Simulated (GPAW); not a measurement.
**wurtzite (GaN)₁₋ₓ(InN)ₓ at x = 0.75: the N K absorption edge**

What does the N K edge look like in wurtzite (GaN)₁₋ₓ(InN)ₓ at x = 0.75?

Main program and level: GPAW 26.7.0; X-ray absorption from dipole matrix elements to empty bands, plane-wave PAW LDA.

Report form: the programs' logs are mostly left out.

### 1. Starting point

The cell holds 16 atoms: 6 In, 8 N and 2 Ga. Cell: a = 6.912 Å, b = 5.986 Å, c = 5.574 Å, α = 90.0°, β = 90.0°, γ = 90.0°. 16-atom wurtzite cell, 6 of 8 Ga sites taken by In at random, lattice constants typed for the ends and interpolated (Vegard).

As a file:

```xyz
16
Lattice="6.9120 0.0000 0.0000 0.0000 5.9860 0.0000 0.0000 0.0000 5.5735" Properties=species:S:1:pos:R:3 pbc="T T T"
In    6.9101    0.0198    0.0065
N     6.8953    1.9891    0.6773
In    6.9029    1.9970    2.7775
N     0.0155    0.0077    3.4594
Ga    1.7209    2.9956    0.0073
N     1.7131    4.9936    0.6916
In    1.7196    4.9768    2.7926
N     1.7070    2.9897    3.4641
Ga    3.4576    0.0077    5.5607
N     3.4611    2.0123    0.6628
In    3.4301    1.9887    2.7783
N     3.4674    5.9757    3.4536
In    5.1909    2.9814    5.5719
N     5.1995    5.0169    0.6757
In    5.2010    4.9720    2.7823
N     5.1902    2.9978    3.4772
```

### 2. Relaxation

Bond lengths around the absorber set the edge shape, so the atoms are relaxed before any spectrum.

relax.py

```python
import numpy as np
from ase import Atoms
from ase.parallel import parprint, paropen
from gpaw import GPAW, PW, FermiDirac, Mixer, MixerDif, setup_paths
from ase.optimize import BFGS

atoms = Atoms('InNInNGaNInNGaNInNInNInN',
    cell=[[6.912, 0, 0],
     [0, 5.985968, 0],
     [0, 0, 5.5735]],
    scaled_positions=[[0.999725, 0.003306, 0.001158],
     [0.997591, 0.33229, 0.121521],
     [0.998689, 0.333607, 0.498341],
     [0.002248, 0.001285, 0.620679],
     [0.24897, 0.500443, 0.001301],
     [0.247842, 0.834219, 0.124091],
     [0.248788, 0.831412, 0.501041],
     [0.246961, 0.499448, 0.621525],
     [0.500236, 0.001288, 0.99771],
     [0.500732, 0.336169, 0.118921],
     [0.496257, 0.332225, 0.498478],
     [0.50165, 0.99829, 0.619645],
     [0.751004, 0.498071, 0.99972],
     [0.752239, 0.838107, 0.121243],
     [0.752455, 0.830602, 0.499207],
     [0.750898, 0.500805, 0.623874]],
    pbc=True)
atoms.calc = GPAW(legacy_gpaw=True, mode=PW(500, force_complex_dtype=True), xc='LDA', setups={},
    kpts={'size': (3, 3, 3), 'gamma': True}, occupations=FermiDirac(0.08),
    charge=0, mixer=Mixer(0.1, 5, 50), maxiter=150,
    convergence={'density': 0.0001, 'eigenstates': 1e-6}, txt='relax.txt')
steps = []
opt = BFGS(atoms, logfile='-')
opt.attach(lambda: steps.append([atoms.get_potential_energy(), float(np.linalg.norm(atoms.get_forces(), axis=1).max())]))
done = opt.run(fmax=0.05, steps=30)
out = dict(done=bool(done), steps=steps, frac=atoms.get_scaled_positions().tolist())
import json
with paropen('out.json', 'w') as f:
    json.dump(out, f)
```

Run with:

```sh
OMP_NUM_THREADS=1 mpirun -n 4 gpaw python relax.py
```

It took 4.4 min on 4 MPI ranks of Arm Neoverse V2, shared host; peak memory 0.34 GiB; 17 min of CPU time.

In 11 steps the energy fell by 1009 meV (energies extrapolated to zero smearing) and the largest force to 0.042 eV/Å. Atom 6 (N; the text counts from 1, the script from 0) is among those that moved most, by 0.17 Å.

### 3. The field without a hole

The ground state comes first: it tells whether the system has a gap, which decides how the excited electron is treated.

scf.py

```python
import numpy as np
from ase import Atoms
from ase.parallel import parprint, paropen
from gpaw import GPAW, PW, FermiDirac, Mixer, MixerDif, setup_paths
from gpaw.test import gen
setup_paths.insert(0, '.')
gen('N', name='nch1s', xcname='LDA', corehole=(1, 0, 0), write_xml=True)
from gpaw.mpi import world
world.barrier()

atoms = Atoms('InNInNGaNInNGaNInNInNInN',
    cell=[[6.912, 0, 0],
     [0, 5.985968, 0],
     [0, 0, 5.5735]],
    scaled_positions=[[0.0058093, 0.0010876, 0.000901],
     [0.0148141, 0.3485958, 0.1131892],
     [0.0044156, 0.3377068, 0.500205],
     [0.0019412, 0.9991492, 0.6154272],
     [0.2548561, 0.4999001, 0.9989385],
     [0.2661976, 0.8196836, 0.1102471],
     [0.2555137, 0.8287361, 0.5000872],
     [0.2509674, 0.5005065, 0.6454763],
     [0.4946657, 0.9999125, 0.9986766],
     [0.4833859, 0.3195841, 0.1101076],
     [0.4938781, 0.328717, 0.4998054],
     [0.4986224, 0.0005529, 0.6452844],
     [0.7437702, 0.5010259, 0.0006831],
     [0.7346667, 0.8486566, 0.1129396],
     [0.7451279, 0.8375268, 0.499924],
     [0.7475593, 0.4993049, 0.6153668]],
    pbc=True)
atoms.calc = calc = GPAW(legacy_gpaw=True, mode=PW(500, force_complex_dtype=True), xc='LDA', setups={1: 'nch1s'},
    kpts={'size': (3, 4, 4), 'gamma': True}, occupations=FermiDirac(0.05),
    charge=0, mixer=Mixer(0.1, 5, 50), maxiter=150,
    convergence={'density': 0.0001, 'eigenstates': 1e-6}, txt='scf.txt')
energy = atoms.get_potential_energy() + calc.get_reference_energy()
ef = calc.get_fermi_level()
out = dict(energy=energy, fermi=ef, forces=atoms.get_forces().tolist())
parprint(f'all-electron energy {energy:.4f} eV, Fermi level {ef:.4f} eV')
ev = np.array([[calc.get_eigenvalues(k, s) for k in range(len(calc.get_ibz_k_points()))] for s in range(calc.get_number_of_spins())])
out['homo'], out['lumo'], out['counts'] = ev[ev < ef].max(), ev[ev > ef].min(), sorted(set((ev < ef).sum((0, 2)).tolist()))
out['filled'] = (ev[:, 0] < ef).sum(1).tolist()
import json
with paropen('out.json', 'w') as f:
    json.dump(out, f)
```

Run with:

```sh
OMP_NUM_THREADS=1 mpirun -n 4 gpaw python scf.py
```

Elapsed: 71 s, on 4 MPI ranks; peak memory 0.36 GiB; 4.7 min of CPU time.

The mesh shows no gap, so the system is treated as a metal and the core electron is put at the Fermi level (neutral cell).

### 4. Reference energy of the cell

The photon energy needs a difference of total energies, so the cell and mesh of the coming hole run are first run without a hole.

Changes to scf.py since step 3:

```diff
@@ -32,3 +32,3 @@
 atoms.calc = calc = GPAW(legacy_gpaw=True, mode=PW(500, force_complex_dtype=True), xc='LDA', setups={1: 'nch1s'},
-    kpts={'size': (3, 4, 4), 'gamma': True}, occupations=FermiDirac(0.05),
+    kpts={'size': (3, 3, 3), 'gamma': True}, occupations=FermiDirac(0.1),
     charge=0, mixer=Mixer(0.1, 5, 50), maxiter=150,
```

The job ended after 45 s (4 MPI ranks; peak memory 0.32 GiB).

Reference energy: -1076487.313 eV with the cores included.

### 5. Spectrum with XCH, N atom 2

The holes are 5.6 Å apart. In GPAW the data set carries the hole's charge, so charge=0 means a charged cell and charge=-1 a neutral one. The excited electron is kept in the cell, where it fills the lowest empty states and screens the hole. After the field has converged, empty bands are computed with the density fixed and the dipole matrix elements are summed.

The absorber has 1 Ga at 1.99 Å, 1 In at 2.16 Å and 2 In at 2.17 Å (distorted tetrahedral).

xas.py

```python
import numpy as np
from ase import Atoms
from ase.parallel import parprint, paropen
from gpaw import GPAW, PW, FermiDirac, Mixer, MixerDif, setup_paths
from gpaw.test import gen
setup_paths.insert(0, '.')
gen('N', name='fch1s', xcname='LDA', corehole=(1, 0, 1), write_xml=True)
from gpaw.mpi import world
world.barrier()

atoms = Atoms('InNInNGaNInNGaNInNInNInN',
    cell=[[6.912, 0, 0],
     [0, 5.985968, 0],
     [0, 0, 5.5735]],
    scaled_positions=[[0.0058093, 0.0010876, 0.000901],
     [0.0148141, 0.3485958, 0.1131892],
     [0.0044156, 0.3377068, 0.500205],
     [0.0019412, 0.9991492, 0.6154272],
     [0.2548561, 0.4999001, 0.9989385],
     [0.2661976, 0.8196836, 0.1102471],
     [0.2555137, 0.8287361, 0.5000872],
     [0.2509674, 0.5005065, 0.6454763],
     [0.4946657, 0.9999125, 0.9986766],
     [0.4833859, 0.3195841, 0.1101076],
     [0.4938781, 0.328717, 0.4998054],
     [0.4986224, 0.0005529, 0.6452844],
     [0.7437702, 0.5010259, 0.0006831],
     [0.7346667, 0.8486566, 0.1129396],
     [0.7451279, 0.8375268, 0.499924],
     [0.7475593, 0.4993049, 0.6153668]],
    pbc=True)
atoms.calc = calc = GPAW(legacy_gpaw=True, mode=PW(500, force_complex_dtype=True), xc='LDA', setups={1: 'fch1s'},
    kpts={'size': (3, 3, 3), 'gamma': True}, occupations=FermiDirac(0.1),
    charge=-1, mixer=Mixer(0.1, 5, 50), maxiter=150,
    convergence={'density': 0.0001, 'eigenstates': 1e-6}, txt='scf.txt')
energy = atoms.get_potential_energy() + calc.get_reference_energy()
ef = calc.get_fermi_level()
out = dict(energy=energy, fermi=ef, forces=atoms.get_forces().tolist())
parprint(f'all-electron energy {energy:.4f} eV, Fermi level {ef:.4f} eV')
ev = np.array([[calc.get_eigenvalues(k, s) for k in range(len(calc.get_ibz_k_points()))] for s in range(calc.get_number_of_spins())])
out['homo'], out['lumo'], out['counts'] = ev[ev < ef].max(), ev[ev > ef].min(), sorted(set((ev < ef).sum((0, 2)).tolist()))
out['filled'] = (ev[:, 0] < ef).sum(1).tolist()

from ase.units import Ha
from gpaw.xas import dipole_matrix_elements
nb = int(calc.get_number_of_electrons() / 2) + 119
top, nb = nb, nb + 8 + nb // 12
nscf = calc.fixed_density(kpts={'size': (4, 4, 4), 'gamma': True}, nbands=nb,
    convergence={'bands': top, 'eigenstates': 5e-3}, maxiter=60, txt='nscf.txt')
cell = atoms.cell.array
ops = [cell.T @ U.T @ np.linalg.inv(cell.T) for U in nscf.wfs.kd.symmetry.op_scc]
E = np.arange(-6, 30, 0.1)
fwhm = np.interp(E, [4, 25], [0.9, 3.5])
Y, X, zero, highest = 0, 0, 1e9, 1e9
for spin in range(nscf.get_number_of_spins()):
    wfs = nscf.wfs
    mine = wfs.bd.get_slice()  # this rank's bands
    A = dipole_matrix_elements(wfs.setups[1])
    eps = np.zeros((wfs.kd.nibzkpts, nb))
    d = np.zeros((3, A.shape[1], wfs.kd.nibzkpts, nb), complex)
    for kpt in wfs.kpt_u:
        if kpt.s == spin and 1 in kpt.P_ani:
            eps[kpt.k, mine] = kpt.eps_n * Ha
            d[:, :, kpt.k, mine] = (kpt.weight * wfs.nspins / 2) ** 0.5 * np.inner(A, kpt.P_ani[1])
    world.sum(eps)
    world.sum(d)
    T = np.einsum('amkn,bmkn->abkn', d, d.conj()).real
    T = sum(np.einsum('ai,ijkn,bj->abkn', R, T, R) for R in ops) / len(ops)
    empty = eps > ef
    zero, highest = min(zero, eps[empty].min()), min(highest, eps[:, top - 1].min())
    lines = [(eps, T, empty)] if spin == 0 else lines + [(eps, T, empty)]
for eps, T, empty in lines:
    f = np.einsum('aakn->akn', T).reshape(3, -1)
    x = eps.ravel() - zero
    w = np.interp(x, E, fwhm) / 2.35482
    g = np.exp(-0.5 * ((E[:, None] - x) / w) ** 2) / (w * (2 * np.pi) ** 0.5)
    Y = Y + (f * empty.ravel()) @ g.T
    X = X + (f * ~empty.ravel()) @ g.T
out.update(E=E.round(2).tolist(), xas=Y.tolist(), xes=X.tolist(), zero=zero, valid=highest - zero, nk=len(eps), nb=nb)
for i in range(0, len(E), 10):
    parprint(f'{E[i]:7.2f}', *(f'{v:10.3e}' for v in Y[:, i]))
import json
with paropen('out.json', 'w') as f:
    json.dump(out, f)
```

Run with:

```sh
OMP_NUM_THREADS=1 mpirun -n 4 gpaw python xas.py
```

The job ended after 3.8 min (4 MPI ranks; peak memory 0.64 GiB).

The N K spectrum, N atom 2, excited-electron core hole (neutral cell) (energy from the lowest empty level; intensity scaled to a mean of 1 over the first 20 eV):

```csv
E (eV),isotropic,ε ∥ x,ε ∥ y,ε ∥ z
-2.00,0.00,0.00,0.00,0.00
-1.25,0.00,0.00,0.00,0.00
-0.50,0.06,0.06,0.07,0.03
0.25,0.70,0.76,0.80,0.55
1.00,1.61,1.59,1.66,1.58
1.75,1.72,1.48,1.98,1.70
2.50,2.08,1.69,2.35,2.21
3.25,2.88,3.30,3.15,2.17
4.00,2.49,3.29,1.96,2.22
4.75,1.40,1.46,1.08,1.65
5.50,1.08,0.76,0.78,1.69
6.25,1.07,0.77,0.85,1.60
7.00,0.81,0.86,0.86,0.71
7.75,0.91,1.14,1.07,0.51
8.50,0.89,1.16,1.08,0.42
9.25,0.74,0.90,0.89,0.43
10.00,0.51,0.52,0.54,0.48
10.75,0.39,0.32,0.34,0.52
11.50,0.33,0.25,0.25,0.50
12.25,0.33,0.24,0.24,0.51
13.00,0.37,0.31,0.30,0.52
13.75,0.44,0.41,0.37,0.54
14.50,0.51,0.50,0.44,0.60
15.25,0.60,0.60,0.52,0.67
16.00,0.67,0.71,0.61,0.69
16.75,0.73,0.83,0.72,0.63
17.50,0.79,0.96,0.85,0.55
18.25,0.87,1.09,1.01,0.52
19.00,0.95,1.16,1.11,0.58
19.75,1.00,1.14,1.13,0.73
20.50,1.02,1.06,1.08,0.92
21.25,0.99,0.94,0.98,1.05
22.00,0.92,0.83,0.87,1.06
22.75,0.82,0.73,0.76,0.95
23.50,0.71,0.66,0.67,0.81
24.25,0.64,0.60,0.61,0.70
25.00,0.59,0.55,0.56,0.65
25.75,0.56,0.51,0.52,0.63
26.50,0.53,0.47,0.50,0.61
```

Main maxima below 24 eV (height): 3.5 eV (2.95), 5.9 eV (1.18), 8.0 eV (0.92) and 20.4 eV (1.02). A K edge sees empty p states on the absorber.

The total-energy difference is 401.45 eV. One term is added: -7.76 eV, since the hole is spin-paired here and a spin-polarised one costs that much less in the free atom (computed apart). The photon energy is then 393.69 eV. The functional leaves an error in such absolute values: in the free atom LDA prices this hole 3.5 eV below PBE (computed apart), and PBE is itself good to a few eV.

### 6. Cell without a hole, the energy reference

The absorbing element, whose data set is made anew, changes for the next run, so it gets a reference energy of its own.

Changes to scf.py since step 4:

```diff
@@ -6,3 +6,3 @@
 setup_paths.insert(0, '.')
-gen('N', name='nch1s', xcname='LDA', corehole=(1, 0, 0), write_xml=True)
+gen('Ga', name='nch1s', xcname='LDA', corehole=(1, 0, 0), write_xml=True)
 from gpaw.mpi import world
@@ -31,3 +31,3 @@
     pbc=True)
-atoms.calc = calc = GPAW(legacy_gpaw=True, mode=PW(500, force_complex_dtype=True), xc='LDA', setups={1: 'nch1s'},
+atoms.calc = calc = GPAW(legacy_gpaw=True, mode=PW(500, force_complex_dtype=True), xc='LDA', setups={4: 'nch1s'},
     kpts={'size': (3, 3, 3), 'gamma': True}, occupations=FermiDirac(0.1),
```

Run with:

```sh
OMP_NUM_THREADS=1 mpirun -n 4 gpaw python scf.py
```

Wall time 46 s (4 MPI ranks); peak memory 0.32 GiB.

Reference energy: -1076487.313 eV with the cores included.

### 7. Spectrum with XCH, Ga atom 5

The holes are 5.6 Å apart. The excited electron is kept in the cell, where it fills the lowest empty states and screens the hole. After the field has converged, empty bands are computed with the density fixed and the dipole matrix elements are summed.

The absorber has 1 N at 1.97 Å, 1 N at 1.99 Å and 2 N at 2.01 Å (tetrahedral).

Changes to xas.py since step 5:

```diff
@@ -6,3 +6,3 @@
 setup_paths.insert(0, '.')
-gen('N', name='fch1s', xcname='LDA', corehole=(1, 0, 1), write_xml=True)
+gen('Ga', name='fch1s', xcname='LDA', corehole=(1, 0, 1), write_xml=True)
 from gpaw.mpi import world
@@ -31,3 +31,3 @@
     pbc=True)
-atoms.calc = calc = GPAW(legacy_gpaw=True, mode=PW(500, force_complex_dtype=True), xc='LDA', setups={1: 'fch1s'},
+atoms.calc = calc = GPAW(legacy_gpaw=True, mode=PW(500, force_complex_dtype=True), xc='LDA', setups={4: 'fch1s'},
     kpts={'size': (3, 3, 3), 'gamma': True}, occupations=FermiDirac(0.1),
@@ -52,3 +52,3 @@
 E = np.arange(-6, 30, 0.1)
-fwhm = np.interp(E, [4, 25], [0.9, 3.5])
+fwhm = np.interp(E, [4, 25], [1.82, 3.5])
 Y, X, zero, highest = 0, 0, 1e9, 1e9
@@ -57,3 +57,3 @@
     mine = wfs.bd.get_slice()  # this rank's bands
-    A = dipole_matrix_elements(wfs.setups[1])
+    A = dipole_matrix_elements(wfs.setups[4])
     eps = np.zeros((wfs.kd.nibzkpts, nb))
@@ -61,5 +61,5 @@
     for kpt in wfs.kpt_u:
-        if kpt.s == spin and 1 in kpt.P_ani:
+        if kpt.s == spin and 4 in kpt.P_ani:
             eps[kpt.k, mine] = kpt.eps_n * Ha
-            d[:, :, kpt.k, mine] = (kpt.weight * wfs.nspins / 2) ** 0.5 * np.inner(A, kpt.P_ani[1])
+            d[:, :, kpt.k, mine] = (kpt.weight * wfs.nspins / 2) ** 0.5 * np.inner(A, kpt.P_ani[4])
     world.sum(eps)
```

Run with:

```sh
OMP_NUM_THREADS=1 mpirun -n 4 gpaw python xas.py
```

Wall time 3.8 min (4 MPI ranks); peak memory 0.64 GiB.

The Ga K spectrum, Ga atom 5, excited-electron core hole (neutral cell) (energy from the lowest empty level; intensity scaled to a mean of 1 over the first 20 eV):

```csv
E (eV),isotropic,ε ∥ x,ε ∥ y,ε ∥ z
-2.00,0.00,0.00,0.00,0.00
-1.25,0.02,0.02,0.02,0.02
-0.50,0.10,0.11,0.10,0.10
0.25,0.34,0.36,0.32,0.34
1.00,0.63,0.65,0.56,0.67
1.75,0.77,0.81,0.68,0.83
2.50,0.83,0.88,0.76,0.86
3.25,0.95,0.93,0.86,1.06
4.00,1.24,1.15,1.13,1.45
4.75,1.70,1.69,1.71,1.71
5.50,2.10,2.30,2.37,1.63
6.25,2.03,2.30,2.44,1.35
7.00,1.55,1.66,1.83,1.16
7.75,1.14,1.09,1.21,1.14
8.50,0.98,0.83,0.88,1.22
9.25,0.83,0.67,0.68,1.15
10.00,0.66,0.54,0.53,0.90
10.75,0.55,0.47,0.47,0.69
11.50,0.53,0.49,0.49,0.62
12.25,0.61,0.58,0.56,0.69
13.00,0.77,0.72,0.72,0.87
13.75,0.97,0.91,0.91,1.08
14.50,1.12,1.08,1.08,1.19
15.25,1.16,1.18,1.19,1.11
16.00,1.10,1.17,1.20,0.94
16.75,0.99,1.06,1.13,0.79
17.50,0.89,0.94,1.01,0.71
18.25,0.80,0.85,0.88,0.68
19.00,0.74,0.78,0.77,0.67
19.75,0.70,0.73,0.68,0.69
20.50,0.68,0.69,0.62,0.72
21.25,0.66,0.66,0.58,0.74
22.00,0.63,0.62,0.55,0.73
22.75,0.60,0.58,0.52,0.69
23.50,0.55,0.53,0.49,0.64
24.25,0.51,0.49,0.46,0.59
25.00,0.48,0.45,0.45,0.54
25.75,0.46,0.43,0.45,0.51
26.50,0.45,0.41,0.44,0.49
```

Main maxima below 26 eV (height): 5.8 eV (2.15) and 15.2 eV (1.16). 

The energy difference (zero at 10381 eV) isn't read as a photon energy: for so heavy an absorber the terms left out (the hole's spin, the functional's error) amount to tens of eV or more.

### 8. Summary of results

```
absorber and edge                               : N K, atom 2 of the ground-state input (counted from 1)
surroundings                                    : 1 Ga at 1.99 Å, 1 In at 2.16 Å and 2 In at 2.17 Å (distorted tetrahedral)
highest intensity below 16 eV                   : 3.5 eV above the zero, height 2.95
photon energy of the zero, with the added terms : 393.7 eV (raw 401.5 eV; LDA puts this hole about 4 eV below PBE, itself good to a few eV)
```

In words: The N K edge of atom 2, with 1 Ga at 1.99 Å, 1 In at 2.16 Å and 2 In at 2.17 Å (distorted tetrahedral), has its highest intensity of the first 16 eV at 3.5 eV above the zero, near 397 eV in photon energy (LDA puts this hole about 4 eV below PBE, itself good to a few eV), 2.9 times the mean level of the first 20 eV (Gaussian full width 0.9 eV up to 4 eV, rising linearly to 3.5 eV at 25 eV). At the N K edge of atom 2 polarisation matters most near 3.6 eV, where the curves differ by 1.6 on this scale. The cell shows no gap over 0.35 eV; the host's own band filling, the defect's levels or the functional may be the cause. The holes are only 5.6 Å apart, so the shape is probably not converged with cell size; no larger cell was run here. The mesh is coarse (0.28 Å⁻¹ between points), so small maxima may be mesh ripples. Lifetime broadening is put in by hand, and intensities beyond about 20 eV depend on it and on the partial waves; weight that the partial waves miss at high energy is lost.

[Logs are printed without paths, hosts, clocks, repeated set-up lines and the standing remarks that a program may print on its own settings, such as how far it seeks lower states.]

[Hosts, paths, dates, database ids (printed as entryN), source tags and the programs' standing remarks are cut or masked in the printed files.]

[Lists of maxima count a maximum above −3 eV only where it reaches 4 % of the highest in the window and stands out from its surroundings by 2 % of it (1.5 % where it reaches 55 %); shoulders and weaker maxima are passed over, and of the rest the first, up to two pre-edge ones and the few strongest are named.]
